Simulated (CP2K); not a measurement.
**Near-edge X-ray absorption of isocyanic acid by TDDFT**

Wanted: line positions and strengths at the O K and C K edges of isocyanic acid.

Main program and level: CP2K 2026.2; linear-response TDDFT with core-valence separation, all-electron GAPW.

## Step 1: Set-up

Bond lengths: N1–C2 1.170 Å, C2–O3 1.173 Å, N1–H4 1.023 Å. Angles: N1–C2–O3 178.5°, C2–N1–H4 109.3°.

## Step 2: Relaxing the start structure

The start structure is a rough guess, built from the bonding pattern.

Input file run.inp:

```
&GLOBAL
  PROJECT mol
  RUN_TYPE GEO_OPT
  PRINT_LEVEL LOW
  PREFERRED_DIAG_LIBRARY SCALAPACK
&END GLOBAL
&MOTION
  &GEO_OPT
    OPTIMIZER BFGS
    MAX_ITER 60
    MAX_FORCE 6.0E-4
    MAX_DR 6.0E-3
    RMS_DR 3.0E-3
  &END GEO_OPT
&END MOTION
&FORCE_EVAL
  &DFT
    BASIS_SET_FILE_NAME BASIS_MOLOPT_UZH
    POTENTIAL_FILE_NAME POTENTIAL_UZH
    CHARGE 0
    &MGRID
      CUTOFF 320
      REL_CUTOFF 40
    &END MGRID
    &SCF
      EPS_SCF 1.0E-6
      MAX_SCF 60
    &END SCF
    &XC
      &XC_FUNCTIONAL PBE
      &END XC_FUNCTIONAL
    &END XC
  &END DFT
  &SUBSYS
    &CELL
      ABC 10 10 10
      PERIODIC XYZ
    &END CELL
    &TOPOLOGY
      &CENTER_COORDINATES
      &END CENTER_COORDINATES
    &END TOPOLOGY
    &COORD
      N    -0.728000    0.402700   -0.001100
      C     0.384900    0.107000   -0.209900
      O     1.497100   -0.214200   -0.401800
      H    -1.153900   -0.295500    0.612800
    &END COORD
    &KIND N
      BASIS_SET TZV2P-MOLOPT-PBE-GTH-q5
      POTENTIAL GTH-PBE-q5
    &END KIND
    &KIND C
      BASIS_SET TZV2P-MOLOPT-PBE-GTH-q4
      POTENTIAL GTH-PBE-q4
    &END KIND
    &KIND O
      BASIS_SET TZV2P-MOLOPT-PBE-GTH-q6
      POTENTIAL GTH-PBE-q6
    &END KIND
    &KIND H
      BASIS_SET TZV2P-MOLOPT-PBE-GTH-q1
      POTENTIAL GTH-PBE-q1
    &END KIND
  &END SUBSYS
&END FORCE_EVAL
```

Command:

```sh
OMP_NUM_THREADS=2 cp2k.psmp -i run.inp -o run.out
```

Numbers of over 12 decimals in the logs are rounded to 6 here.

Log:

```text
 [... set-up and first SCF ...]
    15 DIIS/Diag.  0.11E-06    0.4     0.00000010       -32.2375392157 -7.53E-12
  *** SCF run converged in    15 steps ***
  Electronic density on regular grids:        -16.0000000406       -0.0000000406
  Core density on regular grids:               15.9999999993       -0.0000000007
  Total charge density on r-space grids:       -0.0000000414
  Total charge density g-space grids:          -0.0000000414
  Overlap energy of the core charge distribution:               6.284e-06
[...]
Total charge density on r-space grids:        0.0000001210
  Total charge density g-space grids:           0.0000001210
  Overlap energy of the core charge distribution:               2.45642e-06
  Self energy of the core charge distribution:                -81.127199
  Core Hamiltonian energy:                                     23.704013
  Hartree energy:                                              33.224647
  Exchange-correlation energy:                                 -8.051124
  Total energy:                                               -32.249660
 ENERGY| Total FORCE_EVAL ( QS ) energy [hartree]            -32.249660
```

Elapsed: 62 s, on 2 threads of Arm Neoverse V1, shared host; peak memory 0.58 GiB; 1.9 min of CPU time.

The optimisation converged. Bond lengths (Å): N1–C2 1.224, C2–O3 1.182, N–H 1.015.

## Step 3: O K edge, PBEh(45%), aug-cc-pVTZ

One atom of each bonding pattern is excited: O3 (bonded to C).

Input file run.inp:

```
&GLOBAL
  PROJECT mol
  RUN_TYPE ENERGY
  PRINT_LEVEL LOW
  PREFERRED_DIAG_LIBRARY SCALAPACK
&END GLOBAL
&FORCE_EVAL
  &DFT
    BASIS_SET_FILE_NAME EMSL_BASIS_SETS
    POTENTIAL_FILE_NAME POTENTIAL
    AUTO_BASIS RI_XAS MEDIUM
    CHARGE 0
    &MGRID
      CUTOFF 300
      REL_CUTOFF 50
      NGRIDS 5
    &END MGRID
    &QS
      METHOD GAPW
    &END QS
    &POISSON
      PERIODIC NONE
      PSOLVER WAVELET
    &END POISSON
    &SCF
      SCF_GUESS ATOMIC
      EPS_SCF 1.0E-07
      MAX_SCF 60
    &END SCF
    &XC
      &XC_FUNCTIONAL
        &HYB_GGA_XC_PBEH
          _BETA 0.45
        &END HYB_GGA_XC_PBEH
      &END XC_FUNCTIONAL
      &HF
        FRACTION 0.45
        &MEMORY
          MAX_MEMORY 3000
        &END MEMORY
      &END HF
    &END XC
    &XAS_TDP
      &DONOR_STATES
        DEFINE_EXCITED BY_INDEX
        ATOM_LIST 3
        STATE_TYPES 1s
        N_SEARCH 3
        LOCALIZE
      &END DONOR_STATES
      TAMM_DANCOFF T
      N_EXCITED 30
      GRID O 150 200
      &KERNEL
        RI_REGION 3
        &XC_FUNCTIONAL
          &HYB_GGA_XC_PBEH
            _BETA 0.45
          &END HYB_GGA_XC_PBEH
        &END XC_FUNCTIONAL
        &EXACT_EXCHANGE
          FRACTION 0.45
        &END EXACT_EXCHANGE
      &END KERNEL
    &END XAS_TDP
    &LOCALIZE
    &END LOCALIZE
  &END DFT
  &SUBSYS
    &CELL
      ABC 11 11 11
      PERIODIC NONE
    &END CELL
    &TOPOLOGY
      &CENTER_COORDINATES
      &END CENTER_COORDINATES
    &END TOPOLOGY
    &COORD
      N    -0.713606    0.319928    0.010295
      C     0.458872    0.018278   -0.173171
      O     1.595827   -0.139792   -0.453342
      H    -1.341092   -0.198414    0.616218
    &END COORD
    &KIND N
      BASIS_SET aug-cc-pVTZ
      POTENTIAL ALL
    &END KIND
    &KIND C
      BASIS_SET aug-cc-pVTZ
      POTENTIAL ALL
    &END KIND
    &KIND O
      BASIS_SET aug-cc-pVTZ
      POTENTIAL ALL
    &END KIND
    &KIND H
      BASIS_SET aug-cc-pVTZ
      POTENTIAL ALL
    &END KIND
  &END SUBSYS
&END FORCE_EVAL
```

Log:

```text
[banner, memory and clock lines left out]
 [... set-up lines ...]
 [... banner ...]
 TOTAL NUMBERS AND MAXIMUM NUMBERS
  Total number of            - Atomic kinds:                                   4
                             - Atoms:                                          4
                             - Shell sets:                                    48
                             - Shells:                                        51
                             - Primitive Cartesian functions:                 77
                             - Cartesian basis functions:                    190
                             - Spherical basis functions:                    161
  Maximum angular momentum of the orbital basis functions:                     3
 SCF PARAMETERS         Density guess:                                    ATOMIC
                        max_scf:                                              60
                        max_scf_history:                                       0
                        max_diis:                                              4
                        eps_scf:                                        1.00E-07
                        eps_scf_history:                                0.00E+00
                        eps_diis:                                       1.00E-01
                        eps_eigval:                                     1.00E-05
                        level_shift [a.u.]:                             0.000000
                        Mixing method:                           DIRECT_P_MIXING
                        No outer SCF
 Extrapolation method: initial_guess
 Number of electrons:                                                         22
 Number of occupied orbitals:                                                 11
 Number of molecular orbitals:                                                11
 Number of orbital functions:                                                161
 Number of independent orbital functions:                                    161
 SCF WAVEFUNCTION OPTIMIZATION
  Step     Update method      Time    Convergence         Total energy    Change
     1 P_Mix/Diag. 0.40E+00   13.2     0.23025070      -169.0920807255 -1.69E+02
     2 P_Mix/Diag. 0.40E+00    1.6     0.12952318      -168.8003389040  2.92E-01
     3 P_Mix/Diag. 0.40E+00    1.6     0.08343104      -168.6740600865  1.26E-01
     4 DIIS/Diag.  0.11E-01    1.6     0.05630966      -168.6167595739  5.73E-02
     5 DIIS/Diag.  0.12E-01    1.6     0.00911478      -168.5578753101  5.89E-02
     6 DIIS/Diag.  0.32E-01    1.6     0.00794257      -168.5568973089  9.78E-04
     7 DIIS/Diag.  0.14E-01    1.6     0.00621406      -168.5578345838 -9.37E-04
     8 DIIS/Diag.  0.41E-03    1.6     0.00008558      -168.5580496710 -2.15E-04
     9 DIIS/Diag.  0.23E-03    1.6     0.00004018      -168.5580497907 -1.20E-07
    10 DIIS/Diag.  0.93E-04    1.6     0.00001607      -168.5580498258 -3.51E-08
    11 DIIS/Diag.  0.45E-04    1.6     0.00000849      -168.5580498316 -5.76E-09
    12 DIIS/Diag.  0.20E-04    1.6     0.00000292      -168.5580498332 -1.66E-09
    13 DIIS/Diag.  0.93E-05    1.6     0.00000155      -168.5580498334 -1.75E-10
    14 DIIS/Diag.  0.52E-05    1.6     0.00000102      -168.5580498334 -4.15E-11
    15 DIIS/Diag.  0.32E-05    1.6     0.00000049      -168.5580498335 -1.24E-11
    16 DIIS/Diag.  0.13E-05    1.6     0.00000025      -168.5580498335 -5.51E-12
    17 DIIS/Diag.  0.60E-06    1.6     0.00000011      -168.5580498335 -1.56E-12
    18 DIIS/Diag.  0.30E-06    1.6     0.00000004      -168.5580498335 -1.42E-13
  *** SCF run converged in    18 steps ***
  Electronic density on regular grids:        -16.1317831149        5.8682168851
  Core density on regular grids:               22.0000000000       -0.0000000000
  Hard and soft densities (Lebedev):         -121.1477581133     -115.2795427989
  Total Rho_soft + Rho1_hard - Rho1_soft      -21.9999984292
  Total charge density (r-space):               0.0000015708
  Total Rho_soft + Rho0_soft (g-space):         0.0000014757
  Overlap energy of the core charge distribution:               9.9813e-06
  Self energy of the core charge distribution:               -151.232918
  Core Hamiltonian energy:                                    -20.847458
  Hartree energy:                                              48.917169
  Exchange-correlation energy:                                 -4.736694
  Hartree-Fock Exchange energy:                                -9.132657
  GAPW| Exc from hard and soft atomic rho1:                    -7.165018
  GAPW| local Eh = 1 center integrals:                        -24.360484
  Total energy:                                              -168.558050
  !===========================================================================!
  !                              XAS TDP                                      !
  !    Starting TDDFPT driven X-rays absorption spectroscopy calculations     !
  !===========================================================================!
  # Create and initialize the XAS_TDP environment
 LOCALIZE| The spread relative to a set of orbitals is computed
 LOCALIZE| Orbitals to be localized: Those with index between          1 and        3
 LOCALIZE| Spread defined by the Berry phase operator
 LOCALIZE| Optimal unitary transformation generated by Jacobi algorithm
  XAS_TDP| Reference calculation: Restricted Closed-Shell Kohn-Sham
  XAS_TDP| Tamm-Dancoff Approximation (TDA): On
  XAS_TDP| Transition Dipole Representation: VELOCITY
  XAS_TDP| EPS_PGF_XAS: 1.0E-05 (= EPS_PGF_ORB)
  XAS_TDP| EPS_FILTER: 1.0E-10
  XAS_TDP| Radial Grid(s) Info: Kind,  na,  nr
                                   O, 150, 200
  XAS_TDP| RI Region's Radius:  3.00 Ang
  XAS_TDP| XC Kernel Functional(s) used for the kernel:
 [... set-up lines ...]
  XAS_TDP| Exact Exchange Kernel: Yes
  EXACT_EXCHANGE| Scale: 0.450
  EXACT_EXCHANGE| Potential : Coulomb
  EXACT_EXCHANGE| EPS_SCREENING: 1.0E-08
  XAS_TDP| Overlap matrix occupation:  1.00
  # Localizing core orbitals for better identification
    Spread Functional     sum_in -w_i ln(|z_in|^2)    sum_in w_i(1-|z_in|^2)
                          sum_in w_i(1-|z_in|^2)/n
    Initial Spread (Berry) :                 0.2231497276        0.2228814552
                                             0.0742938184
    Localization by iterative Jacobi rotation
    Localization  for spin   1 converged in      1 iterations
    Spread Functional     sum_in -w_i ln(|z_in|^2)    sum_in w_i(1-|z_in|^2)
                          sum_in w_i(1-|z_in|^2)/n
    Total Spread (Berry) :                   0.2231492822        0.2228810110
                                             0.0742936703
  # Diagonalize localized MOs wrt the KS matrix in the subspace of each excited
    atom for better donor state identification.
  # Assign the relevant subset of the    3  lowest energy MOs to excited atoms
                    Associated    Associated        Distance to   MO spread (Ang^2)
  Spin  MO index    atom index     atom kind    MO center (Ang)   -w_i ln(|z_ij|^2)
     1         1             3             O          1.737E-04           1.499E-02
  # Integrating the xc kernel on the atomic grids ...
      Excited atom, natoms in RI_REGION:
                 3                    3
  # Computing the RI 3-center Coulomb integrals ...
  # Computing the RI 3-center Exchange integrals for batch    1(/   1) of 1 atoms of kind: O
  # Start of calculations for donor state of type 1s for atom   3 of kind O
    The following localized MO(s) have been associated with the donor state(s)
    based on the overlap with the components of a minimal STO basis:
                                             Spin   MO index     overlap(sum)
                                                1          1          1.00050
    The next best overlap for spin 1 is 0.00000 for MO with index    1
    Mulliken population analysis retricted to the associated MO(s) yields:
                                                  Spin  MO index     charge
                                                     1         1      1.001
    Calculations done:
    First singlet XAS excitation energy (eV):                529.245532
  !===========================================================================!
  !     End of TDDFPT driven X-rays absorption spectroscopy calculations      !
  !===========================================================================!
 ENERGY| Total FORCE_EVAL ( QS ) energy [hartree]           -168.558050
```

Run time: 47 s. Hardware: 2 threads; peak memory 1.6 GiB; 80 s of CPU time.

161 basis functions. The leading line of an atom is its first one with 35 % of the strongest within 2.5 eV of its lowest line over the strength cut. The first lines with a strength over 0.0015, states within 0.01 eV together:

```csv
atom,energy (eV),states,"strength, one atom"
O3 (bonded to C),529.25,1,0.0363
,530.90,1,0.0325
,531.86,1,0.0061
,533.98,1,0.0039
,534.40,1,0.0085
,535.41,1,0.0029
,536.36,1,0.0093
```

On this uncorrected scale the thresholds (GW2X ionisation energy less its shift, from the run below) lie at O3 534.4 eV; lines above them are discretised continuum.

Broadened with Gaussians of full width 0.5 eV, alike atoms added (oscillator strength per eV; rows of zeros left out):

```csv
E (eV),sum
528.75,0.004
529.00,0.035
529.25,0.068
529.50,0.033
529.75,0.004
530.25,0.001
530.50,0.011
530.75,0.048
531.00,0.054
531.25,0.016
531.50,0.004
531.75,0.010
532.00,0.009
532.25,0.002
533.50,0.002
533.75,0.006
534.00,0.012
534.25,0.016
534.50,0.015
534.75,0.004
535.00,0.001
535.25,0.004
535.50,0.007
535.75,0.006
536.00,0.006
536.25,0.016
536.50,0.014
536.75,0.004
537.00,0.005
537.25,0.011
537.50,0.012
537.75,0.007
538.00,0.010
538.25,0.010
538.50,0.003
538.75,0.001
539.00,0.006
539.25,0.017
539.50,0.013
539.75,0.004
541.75,0.003
542.00,0.007
542.25,0.006
542.50,0.009
542.75,0.017
543.00,0.014
```

## Step 4: GW2X correction, O K edge

Changed: GW2X switched on. The orbitals of the earlier run with this functional and basis are copied in, so most of the SCF is skipped.

run.inp: that of step 3 with these lines changed.

```diff
@@ -25,3 +25,3 @@
     &SCF
-      SCF_GUESS ATOMIC
+      SCF_GUESS RESTART
       EPS_SCF 1.0E-07
@@ -64,2 +64,4 @@
       &END KERNEL
+      &GW2X
+      &END GW2X
     &END XAS_TDP
```

Log:

```text
 [... SCF ...]
 Total energy:                                              -168.558050
 [...]
  # Start of calculations for donor state of type 1s for atom   3 of kind O
    The following localized MO(s) have been associated with the donor state(s)
    based on the overlap with the components of a minimal STO basis:
                                             Spin   MO index     overlap(sum)
                                                1          1          1.00050
    The next best overlap for spin 1 is 0.00000 for MO with index    1
    Mulliken population analysis retricted to the associated MO(s) yields:
                                                  Spin  MO index     charge
                                                     1         1      1.001
    - GW2X correction for donor MO with spin  1 and MO index    1:
                             iteration                convergence (eV)
                                     1                       17.496979
                                     2                        5.766587
                                     3                        0.194480
                                     4                        0.000173
      Final GW2X shift for this donor MO (eV):   3.051116
    Calculations done:
    First singlet XAS excitation energy (eV):                532.296640
    Ionization potentials for XPS (GW2X):                    537.493009
  !===========================================================================!
  !     End of TDDFPT driven X-rays absorption spectroscopy calculations      !
  !===========================================================================!
 ENERGY| Total FORCE_EVAL ( QS ) energy [hartree]           -167.818474
```

The job ended after 21 s (2 threads; peak memory 1.7 GiB).

The closing ENERGY line (-167.818 Ha) differs from the SCF total energy (-168.558 Ha); it is printed after the GW2X step and isn't used here.

Against PBEh(45%) in aug-cc-pVTZ, the leading line moves by +3.05 eV, to 532.30 eV.

```csv
atom,GW2X shift (eV),core ionisation energy (eV),leading line (eV),term value (eV)
O3,3.05,537.49,532.30,5.19
```

## Step 5: C K edge, PBEh(45%), aug-cc-pVTZ

One atom of each bonding pattern is excited: C2 (bonded to N and O).

run.inp: that of step 4 with these lines changed.

```diff
@@ -45,3 +45,3 @@
         DEFINE_EXCITED BY_INDEX
-        ATOM_LIST 3
+        ATOM_LIST 2
         STATE_TYPES 1s
@@ -52,3 +52,3 @@
       N_EXCITED 30
-      GRID O 150 200
+      GRID C 150 200
       &KERNEL
@@ -64,4 +64,2 @@
       &END KERNEL
-      &GW2X
-      &END GW2X
     &END XAS_TDP
```

Log:

```text
 [... SCF ...]
 Total energy:                                              -168.558050
 [...]
  # Start of calculations for donor state of type 1s for atom   2 of kind C
    The following localized MO(s) have been associated with the donor state(s)
    based on the overlap with the components of a minimal STO basis:
                                             Spin   MO index     overlap(sum)
                                                1          3          1.01085
    The next best overlap for spin 1 is 0.00000 for MO with index    1
    Mulliken population analysis retricted to the associated MO(s) yields:
                                                  Spin  MO index     charge
                                                     1         3      1.012
    Calculations done:
    First singlet XAS excitation energy (eV):                283.696144
  !===========================================================================!
  !     End of TDDFPT driven X-rays absorption spectroscopy calculations      !
  !===========================================================================!
 ENERGY| Total FORCE_EVAL ( QS ) energy [hartree]           -168.558050
```

Run time: 20 s. Hardware: 2 threads; peak memory 1.6 GiB; 33 s of CPU time.

161 basis functions. The leading line of an atom is its first one with 35 % of the strongest within 2.5 eV of its lowest line over the strength cut. The first lines with a strength over 0.0015, states within 0.01 eV together:

```csv
atom,energy (eV),states,"strength, one atom"
C2 (bonded to N and O),283.70,1,0.0791
,285.02,1,0.0815
,293.17,1,0.0022
,293.94,1,0.0052
,294.64,1,0.0036
,295.16,1,0.0028
,295.62,1,0.0049
```

On this uncorrected scale the thresholds (GW2X ionisation energy less its shift, from the run below) lie at C2 290.2 eV; lines above them are discretised continuum.

Broadened with Gaussians of full width 0.5 eV, alike atoms added (oscillator strength per eV; rows of zeros left out):

```csv
E (eV),sum
283.00,0.001
283.25,0.016
283.50,0.097
283.75,0.144
284.00,0.053
284.25,0.005
284.50,0.007
284.75,0.067
285.00,0.152
285.25,0.087
285.50,0.012
287.00,0.001
287.25,0.001
289.00,0.001
289.25,0.002
289.50,0.004
289.75,0.003
290.00,0.001
290.75,0.001
291.00,0.002
291.25,0.003
291.50,0.002
291.75,0.001
292.00,0.001
292.25,0.001
292.75,0.001
293.00,0.003
293.25,0.005
293.50,0.004
293.75,0.007
294.00,0.010
294.25,0.005
294.50,0.006
294.75,0.007
295.00,0.006
295.25,0.007
295.50,0.010
295.75,0.008
296.00,0.002
296.25,0.001
296.50,0.006
296.75,0.023
297.00,0.021
297.25,0.007
297.50,0.002
```

[end of part 1 of 2]

[Banner, clock and machine lines of the logs are left out without a mark of their own.]

[Logs are printed without paths, hosts, clocks, repeated set-up lines and the standing remarks that a program may print on its own settings, such as how far it seeks lower states.]

[Hosts, paths, dates, database ids (printed as entryN), source tags and the programs' standing remarks are cut or masked in the printed files.]
